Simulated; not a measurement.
# Stack of 1T-CdCl2 under 1T-MgBr2, shifted by a third of the diagonal in a perpendicular field, part 2 of 2

What dipole does a perpendicular field induce in the stack of 1T-CdCl2 under 1T-MgBr2, shifted by a third of the diagonal, and does the gap follow? A positive field points along +c.

Plane-wave DFT, PBE-D3(BJ), built-in PAW.

So far, gap on the k-mesh (eV): step 2 (relaxation) 3.41.

## (3) Atoms held, field 0, start network

A sawtooth potential applies the field, turning back in the middle of the vacuum. With the dipole correction the typed value is the field outside the slab. The induced dipole is small, so the SCF threshold is tight.

The cell differs from the one that the last finished run ended in (c 45.815 → 27.085 Å).

Input file input.yaml:

```yaml
crystal:
  lattice:
    - [3.8361538675, 0.0, 0.0]
    - [-1.9180769338, 3.3222067021, 0.0]
    - [0.0, 0.0, 27.0852796635]
  atoms:
    - { symbol: Cl, position: [0.6666666667, 0.3333333333, 0.3322838129] }
    - { symbol: Cd, position: [0.0, 0.0, 0.3862509876] }
    - { symbol: Cl, position: [0.3333333333, 0.6666666667, 0.4399410562] }
    - { symbol: Br, position: [0.0, 0.0, 0.5562725783] }
    - { symbol: Mg, position: [0.3333333333, 0.6666666667, 0.6119090687] }
    - { symbol: Br, position: [0.6666666667, 0.3333333333, 0.6677161871] }
kpoints:
  mp_grid: { grid: [12, 12, 1] }
  band_path:
    path: [[0, 0, 0], [0.5, 0, 0], [0.33333333, 0.33333333, 0], [0, 0, 0]]
    npoints: 16
hamiltonian:
  xc: pbe
  dispersion: d3bj
scf:
  occupations: { method: fermi_dirac, width: 0.02585 }
  convergence: { dr2_threshold: 1.0e-10 }
efield:
  axis: 3
  dipole_correction: true
  ramp_position: 0.97
  ramp_width: 0.06
  amplitude: 0
output:
  dos: { projected: true, e_range: [-6, 5] }
  write_potential: true
  write_density: true
  volumetric_format: npy
  elf: true
```

Launch:

```sh
dft run input.yaml --threads 2 --pin off --max-ram 3072MiB --backend cpu --events-out ev --progress --plain --runs-dir out
```

Numbers of over 12 decimals in the logs are rounded to 6 here.

The program printed:

```text
[...]
Crystal: 6 atoms, lattice volume = 345.188 Å³
Basis set: ecut = 420 eV, 6739 PW (Γ)
Bands: 35, of which v1, the nominal top of the filled ones, is band 29 counted from 1 (28 counted from 0)
Symmetry: 6 space group operations
[...]
k-points: 19 of 144 (time reversal used)
[...]
SCF iter   1: F=—  HF=-17912.699733 eV  |F-HF|=—  |Δ(HF+E_count)|=         —  Δρ=4.90e-4  dr2=5.16e-3  ethr=1.77e-3  p=0.041 e·Å  D=2.16e-2 V/Å  ΔV_dip=-0.59 eV  dr2_dipole=3.07e-3  V_vac-E_F(+/−)=5.40/5.98 eV  ⟨swp⟩=15.1  Hψ=4236  notcnv=0
efield: sawtooth ramp at fractional position 0.9700 (set: `efield.ramp_position`, or a place that a band, a saddle search or an elastic batch's reference lends), width 0.0600; the density the first Hamiltonian is built on has a dipole p = 0.041 e·Å; the dipole correction subtracts the counter field D = 2.16e-2 V/Å, which shifts the + side's vacuum level by -0.59 eV against the − side's; the planar-averaged density in the ramp window peaks in size at 2.4e-6 e/Å³
[...]
SCF iter   2: F=—  HF=-17912.699740 eV  |F-HF|=—  |Δ(HF+E_count)|=   6.87e-6  Δρ=4.28e-4  dr2=1.89e-3  ethr=8.89e-6  p=0.014 e·Å  D=7.42e-3 V/Å  ΔV_dip=-0.20 eV  dr2_dipole=7.32e-5  V_vac-E_F(+/−)=5.58/5.78 eV  ⟨swp⟩=3.1  Hψ=1413  notcnv=0  defer=28
[...]
SCF iter  10: F=-17912.699224 eV  HF=-17912.699224 eV  |F-HF|=7.28e-12  |Δ(HF+E_count)|=  1.24e-10  Δρ=4.47e-8  dr2=7.52e-12  ethr=1.00e-12  p=0.002 e·Å  D=9.32e-4 V/Å  ΔV_dip=-0.03 eV  dr2_dipole=2.58e-15  V_vac-E_F(+/−)=5.64/5.66 eV  ⟨swp⟩=14.4  Hψ=2265  notcnv=0
SCF 1 converged in 10 iterations: F = -17912.699224 eV  dr2 = 7.52e-12
[...]
NSCF: frozen V_eff on 49 k-points
efield: sawtooth ramp at fractional position 0.9700 (kept from the solve that this one continues, or follows in the run), width 0.0600; the density the first Hamiltonian is built on has a dipole p = 0.002 e·Å; the dipole correction subtracts the counter field D = 9.32e-4 V/Å, which shifts the + side's vacuum level by -0.03 eV against the − side's; the planar-averaged density in the ramp window peaks in size at 5.7e-7 e/Å³
[...]
SCF converged after 10 iterations
Free energy (F): -17912.699224 eV
[...]
Internal energy: -17912.699224 eV  (E = F + TS)
E sigma→0 (E₀):  -17912.699224 eV
Fermi energy:    -0.816521 eV
Dipole field:    D = 0.000932 V/Å  (p = 0.001778 e·Å, saw-weighted, corrected)
Work function:   Φ+ = 5.6392 eV   Φ− = 5.6645 eV
Levels:          The Fermi level and band energies are counted from a zero that moves with the ramp; work functions are not
[...]
--- Band table (eV; the first three rows and the last of 19) ---
  k-point 0: bands = [... 25 lower, -2.8637, -2.8637, -2.5438, -2.5438, 0.8691, 2.4545, 3.1840, 3.5564, ... 2 higher]
  k-point 1: bands = [... 25 lower, -2.9308, -2.8485, -2.7402, -2.5640, 1.0580, 2.7107, 3.4221, 3.8422, ... 2 higher]
  k-point 2: bands = [... 25 lower, -3.1949, -3.0881, -2.8087, -2.6321, 1.4699, 3.2529, 3.9429, 4.3601, ... 2 higher]
  k-point 18: bands = [... 25 lower, -3.4632, -3.4396, -3.1774, -3.1588, 2.2153, 3.8628, 5.1501, 5.3482, ... 2 higher]
```

Run time: 48 s. Hardware: 2 threads of Intel Xeon at 2.50GHz (Skylake/Cascade Lake), shared host; peak memory 0.76 GiB.

This step gave:

```
dipole along the normal            : 0.001778 e·Å
gap along the path                 : 3.413 eV
smallest direct gap along the path : 3.413 eV
step between the vacuum levels     : -0.02524 eV
ionisation energy, upper face      : 7.367 eV
electron affinity, upper face      : 3.954 eV
ionisation energy, lower face      : 7.392 eV
gap, the smaller of path and mesh  : 3.413 eV
```

Running mean over a fixed 2.7 Å (it still follows the layers) of the planar mean; the ramp of the sawtooth is left out. Table of electron's electrostatic potential energy less the Fermi level by z:

z (Å), electron's electrostatic potential energy less the Fermi level (eV) and a bar from the least value:
```
        4       5.66 ##############################
        5       5.66 ##############################
        6       5.65 ##############################
        7       5.21 #############################
        8       1.91 ####################
        9      -1.66 ##########
       10      -4.26 ###
       11      -4.24 ###
       12      -1.41 ###########
       13       1.66 ###################
       14       0.45 ################
       15      -2.91 #######
       16      -5.48 
       17      -5.32 
       18      -3.51 #####
       19       0.09 ###############
       20       4.78 ############################
       21       5.61 ##############################
       22       5.64 ##############################
       23       5.64 ##############################
```

The density of states has structure finer than the step of the table below, so its rows give means over 0.25 eV, whole bins alone (the curve runs from -6 to 3.68 eV). Peaks (eV: height): -5.480: 12.0, -4.480: 19.0, -4.290: 8.32, -3.080: 11.2, -2.660: 13.1, -2.440: 21.0, -2.170: 11.0.

The density of states by energy, zero at the Fermi level of the run, which the smearing sets inside the gap; means over each step:

| energy (eV) | density of states (states/eV a cell) |
| --- | --- |
| -5.75 | 0 |
| -5.50 | 3.61 |
| -5.25 | 2.65 |
| -5.00 | 2.54 |
| -4.75 | 5.19 |
| -4.50 | 6.82 |
| -4.25 | 4.52 |
| -4.00 | 4.60 |
| -3.75 | 5.90 |
| -3.50 | 6.23 |
| -3.25 | 5.65 |
| -3.00 | 7.77 |
| -2.75 | 8.20 |
| -2.50 | 13.2 |
| -2.25 | 8.21 |
| -2.00 | 7.31 |
| -1.75 | 1.10 |
| -1.50 | 0 |
| -1.25 | 0 |
| -1.00 | 0 |
| -0.75 | 0 |
| -0.50 | 0 |
| -0.25 | 0 |
| 0.00 | 0 |
| 0.25 | 0 |
| 0.50 | 0 |
| 0.75 | 0 |
| 1.00 | 0 |
| 1.25 | 0 |
| 1.50 | 0 |
| 1.75 | 0.163 |
| 2.00 | 0.332 |
| 2.25 | 0.480 |
| 2.50 | 1.86 |
| 2.75 | 3.89 |
| 3.00 | 1.30 |
| 3.25 | 0.0283 |
| 3.50 | 0.223 |

Projected DOS per atom over height of the atomic layer and energy from the Fermi level. Layers: Cl Cd Cl Br Mg Br from below.

Ten even steps from '0' (0.00 states/eV) to '9' (3.58 states/eV), each cell a mean:
```
000000
010000
141000
000000
000000
000000
000000
000000
000000
000000
000000
000000
000303
303909
807505
403405
606202
303202
203414
101212
333000
000000
```
Columns: height of the atomic layer (Å) from 9 to 18.1 (not evenly spaced); rows upwards: energy from the Fermi level (eV) from -5.96 to 3.67.

Electronic bands along the path, in eV, zero at the Fermi level of the run, which the smearing sets inside the gap:

| point | band 26 | band 27 | band 28 | band 29 | band 30 | band 31 | band 32 | band 33 |
| --- | --- | --- | --- | --- | --- | --- | --- | --- |
| Γ | -2.05 | -2.05 | -1.73 | -1.73 | 1.69 | 3.27 | 4.00 | 4.37 |
| halfway | -2.49 | -2.37 | -2.02 | -1.92 | 2.61 | 4.39 | 4.84 | 5.24 |
| M | -2.61 | -2.41 | -2.22 | -2.13 | 2.47 | 3.76 | 4.65 | 5.20 |
| halfway | -2.66 | -2.59 | -2.38 | -2.20 | 2.79 | 4.34 | 5.30 | 5.93 |
| K | -2.65 | -2.62 | -2.36 | -2.34 | 3.03 | 4.68 | 5.97 | 6.16 |
| halfway | -2.59 | -2.41 | -2.31 | -1.97 | 2.78 | 4.73 | 5.48 | 5.63 |
| Γ | -2.05 | -2.05 | -1.73 | -1.73 | 1.69 | 3.27 | 4.00 | 4.37 |

ELF in the ca plane at fractional y = 0.000, with atoms of Cd and Br within 0.2 Å of it. It is the smooth field of the valence electrons, not physical close to the nuclei.

Ten even steps from '0' (0.00) to '9' (0.88), each cell a mean:
```
00001368752000017993039841000000000000000000
00111245431110004899899730112110000000000000
13442112112343101689998511356643100000000000
46776310125776300135554102688876310000000000
57888620147887410000010003799987521000000000
46887510136887400012221002799987420000000000
24664211113664100367886312578764210000000000
01221123311221002799999621234321000000000000
00001356641000006997479841000000000000000000
00001479852100017992018851000000000000000000
```
Columns run along c (16.0 Å, from fractional 0.29 to 0.88 of the cell), rows up along a (3.8 Å). Atoms in or near the plane, at fractional coordinates: Cd at (0.39, 0.00), Br at (0.56, 0.00).

Valence density in the ca plane at fractional y = 0.000, with atoms of Cd and Br within 0.2 Å of it. It is the smooth field of the valence electrons, not physical close to the nuclei.

Values in e/Å³, 6 rows by 16 columns, each cell a mean:
```
 0  0  8  3  0  0  1  1  0  0  0  0  0  0  0  0
 0  0  1  0  0  0  0  1  0  0  0  0  0  0  0  0
 0  0  0  0  0  0  0  0  0  0  0  0  0  0  0  0
 0  0  0  0  0  0  0  0  0  0  0  0  0  0  0  0
 0  0  1  1  0  0  0  1  0  0  0  0  0  0  0  0
 0  0 12  5  0  0  1  1  1  0  0  0  0  0  0  0
```
Columns run along c (16.0 Å, from fractional 0.29 to 0.88 of the cell), rows up along a (3.8 Å). Atoms in or near the plane, at fractional coordinates: Cd at (0.39, 0.00), Br at (0.56, 0.00).

Electrostatic potential energy in the ca plane at fractional y = 0.000, with atoms of Cd and Br within 0.2 Å of it. With pseudopotentials it is smooth inside the atoms' cores, unlike the true potential.

Ten even steps from '0' (-35 eV) to '9' (5 eV), each cell a mean:
```
99997410126899999810002899999999999999999999
99998632357999999861016899999999999999999999
99998876678999999988788888999999999999999999
99998988889999999999998888888899999999999999
99988999998889999999998878888899999999999999
99988999998899999999998878888899999999999999
99999888888999999999888888888999999999999999
99998754468999999985358899999999999999999999
99998521236899999830004899999999999999999999
99997310025899999700002799999999999999999999
```
Columns run along c (16.0 Å, from fractional 0.29 to 0.88 of the cell; values clipped at the 3rd and 97th percentile), rows up along a (3.8 Å). Atoms in or near the plane, at fractional coordinates: Cd at (0.39, 0.00), Br at (0.56, 0.00).

The gap is 3.41 eV, with the valence edge 7.37 eV and the conduction edge 3.95 eV under the upper vacuum level.

## (4) Single point, field 0.1 V/Å

input.yaml: that of step 3 with these lines changed.

```diff
@@ -26,7 +26,6 @@
   dipole_correction: true
-  ramp_position: 0.97
-  ramp_width: 0.06
-  amplitude: 0
+  ramp_position: 0.9594
+  ramp_width: 0.0879
+  amplitude: 0.1
 output:
-  dos: { projected: true, e_range: [-6, 5] }
   write_potential: true
@@ -34,2 +33 @@
   volumetric_format: npy
-  elf: true
```

The program printed:

```text
[...]
Crystal: 6 atoms, lattice volume = 345.188 Å³
Basis set: ecut = 420 eV, 6739 PW (Γ)
Bands: 35, of which v1, the nominal top of the filled ones, is band 29 counted from 1 (28 counted from 0)
Symmetry: 6 space group operations
[...]
k-points: 19 of 144 (time reversal used)
[...]
k-point 0: bands = [... 25 lower, -2.7749, -2.7749, -2.4428, -2.4428, 0.7698, 2.5467, 3.0891, 3.6510, ... 2 higher]
  k-point 1: bands = [... 25 lower, -2.8418, -2.7676, -2.6416, -2.4639, 0.9573, 2.8058, 3.3247, 3.9385, ... 2 higher]
  k-point 2: bands = [... 25 lower, -3.1203, -3.0035, -2.7277, -2.5333, 1.3676, 3.3526, 3.8336, 4.4554, ... 2 higher]
  k-point 18: bands = [... 25 lower, -3.5682, -3.5236, -3.1001, -3.0509, 2.1135, 3.9552, 5.0985, 5.2495, ... 2 higher]
[key lines of the parts left out:]
SCF converged after 11 iterations
Free energy (F): -17912.702341 eV
Fermi energy:    -0.815946 eV
Dipole field:    D = 0.031750 V/Å  (p = 0.060567 e·Å, saw-weighted, corrected)
```

Elapsed: 51 s, on 2 threads; peak memory 0.67 GiB; 100 s of CPU time.

The dipole is 0.0606 e·Å, 0.0588 e·Å from its value without field, and the gap 3.213 eV.

## (5) Atoms held, field -0.1 V/Å

input.yaml: that of step 4 with these lines changed.

```diff
@@ -28,3 +28,3 @@
   ramp_width: 0.0879
-  amplitude: 0.1
+  amplitude: -0.1
 output:
```

The program printed:

```text
[...]
Crystal: 6 atoms, lattice volume = 345.188 Å³
Basis set: ecut = 420 eV, 6739 PW (Γ)
Bands: 35, of which v1, the nominal top of the filled ones, is band 29 counted from 1 (28 counted from 0)
Symmetry: 6 space group operations
[...]
k-points: 19 of 144 (time reversal used)
[...]
k-point 0: bands = [... 25 lower, -2.9568, -2.9568, -2.6393, -2.6393, 0.9660, 2.3538, 3.2818, 3.4617, ... 2 higher]
  k-point 1: bands = [... 25 lower, -3.0167, -2.9244, -2.8325, -2.6592, 1.1568, 2.6059, 3.5212, 3.7439, ... 2 higher]
  k-point 2: bands = [... 25 lower, -3.2014, -3.0743, -2.8823, -2.7266, 1.5711, 3.1428, 4.0419, 4.2229, ... 2 higher]
  k-point 18: bands = [... 25 lower, -3.3790, -3.3521, -3.2540, -3.2448, 2.3166, 3.7683, 5.1766, 5.4298, ... 2 higher]
[key lines of the parts left out:]
SCF converged after 11 iterations
Free energy (F): -17912.701985 eV
Fermi energy:    -0.815706 eV
Dipole field:    D = -0.029874 V/Å  (p = -0.056989 e·Å, saw-weighted, corrected)
```

Run time: 53 s. Hardware: 2 threads; peak memory 0.67 GiB.

The dipole is -0.0570 e·Å, -0.0588 e·Å from its value without field, and the gap 3.605 eV.

## (6) Response, atoms held

This step: plane-wave DFT, PBE-D3(BJ), built-in PAW; response to a field along the normal, atoms held.

The dipoles give the slope, and the difference of two potentials shows where the field is screened.

This step gave:

```
equivalent conductor thickness p/(ε₀AE) : 8.346 Å
distance between the outer atoms        : 9.085 Å
```

Dipole of the cell against applied field:

| applied field (V/Å) | dipole of the cell (e·Å) |
| --- | --- |
| -0.1000 | -0.0570 |
| 0.0000 | 0.00178 |
| 0.1000 | 0.0606 |

Local field over the applied field, running mean. From the potentials at -0.1 and 0.1 V/Å; running mean over 2.8 Å. Local field over applied field against z:

| z (Å) | local field over applied field |
| --- | --- |
| 4.5 | 1.000 |
| 5.0 | 0.998 |
| 5.5 | 0.994 |
| 6.0 | 0.981 |
| 6.5 | 0.945 |
| 7.0 | 0.862 |
| 7.5 | 0.734 |
| 8.0 | 0.588 |
| 8.5 | 0.446 |
| 9.0 | 0.327 |
| 9.5 | 0.244 |
| 10.0 | 0.202 |
| 10.5 | 0.192 |
| 11.0 | 0.207 |
| 11.5 | 0.255 |
| 12.0 | 0.330 |
| 12.5 | 0.411 |
| 13.0 | 0.462 |
| 13.5 | 0.469 |
| 14.0 | 0.434 |
| 14.5 | 0.360 |
| 15.0 | 0.289 |
| 15.5 | 0.247 |
| 16.0 | 0.228 |
| 16.5 | 0.219 |
| 17.0 | 0.223 |
| 17.5 | 0.238 |
| 18.0 | 0.274 |
| 18.5 | 0.358 |
| 19.0 | 0.493 |
| 19.5 | 0.648 |
| 20.0 | 0.795 |
| 20.5 | 0.906 |
| 21.0 | 0.965 |
| 21.5 | 0.989 |
| 22.0 | 0.997 |
| 22.5 | 0.999 |

Electrons, planar mean, per unit field. Table of induced electron density by z:

z (Å), induced electron density (e/Å³ per V/Å) and a bar from the least value:
```
      4.5    0.00000 ################
      5.0    0.00000 ################
      5.5    0.00002 ################
      6.0    0.00006 ################
      6.5    0.00020 #################
      7.0    0.00062 ##################
      7.5    0.00168 #######################
      8.0    0.00328 ##############################
      8.5    0.00258 ###########################
      9.0    0.00087 ###################
      9.5   -0.00017 ###############
     10.0   -0.00079 ############
     10.5    0.00010 ################
     11.0    0.00080 ###################
     11.5   -0.00004 ################
     12.0   -0.00110 ###########
     12.5   -0.00276 ####
     13.0   -0.00220 ######
     13.5    0.00055 ##################
     14.0    0.00296 #############################
     14.5    0.00239 ##########################
     15.0    0.00078 ###################
     15.5   -0.00039 ##############
     16.0   -0.00222 ######
     16.5   -0.00037 ##############
     17.0    0.00204 #########################
     17.5    0.00110 #####################
     18.0   -0.00052 #############
     18.5   -0.00170 ########
     19.0   -0.00360 
     19.5   -0.00252 #####
     20.0   -0.00107 ###########
     20.5   -0.00038 ##############
     21.0   -0.00012 ###############
     21.5   -0.00004 ################
     22.0   -0.00001 ################
     22.5    0.00000 ################
```

The smaller of the gaps on the path and on the k-mesh, counted as 0 under 0.03 eV; in a wide-gap layer a fall can come from a state in the tilted vacuum. Table of gap by applied field:

| applied field (V/Å) | gap (eV) |
| --- | --- |
| -0.1000 | 3.61 |
| 0.0000 | 3.41 |
| 0.1000 | 3.21 |

By hand: between -0.1 and 0.1 V/Å the dipole changes by 0.1176 e·Å, a slope of 0.5878 e·Å²/V. A perfect conductor of thickness t has p = ε₀AEt, so t = 180.95 × 0.5878 / 12.744 = 8.35 Å (e/ε₀ = 180.95 V·Å, A in Å²).

The induced dipole is that of a conductor 8.35 Å thick.

## (7) What came out

```yaml
gap_without_field: 3.41 eV
ionisation_energy_upper_face: 7.37 eV
electron_affinity_upper_face: 3.95 eV
step_between_the_vacuum_levels: -0.0252 eV
equivalent_conductor_thickness_atoms_held: 8.35 Å
```

**Reading.** The induced dipole equals that of a perfect conductor 8.35 Å thick, while the outer atoms lie 9.09 Å apart; an out-of-plane ε follows only once a thickness t is chosen, by 1 − 1/ε = 8.35 Å / t. The two faces differ: the vacuum level above lies 0.03 eV lower than the one below. The gap goes from 3.41 eV to 3.61 eV at -0.1 V/Å. With the field reversed the gap is 3.21 eV at 0.1 V/Å. Semilocal functionals give gaps that are too small, and excitons are not included. Spin-orbit coupling is left out, which matters for the bands of elements this heavy.

[Logs are printed without paths, hosts, clocks, repeated set-up lines and the standing remarks that a program may print on its own settings, such as how far it seeks lower states.]

[Hosts, paths, dates, database ids (printed as entryN), source tags and the programs' standing remarks are cut or masked in the printed files.]

[Maps of the electrostatic potential energy from the program leave out the sawtooth potential of an applied field or a dipole correction, so their vacuum need not be flat; planar profiles and work functions include it.]
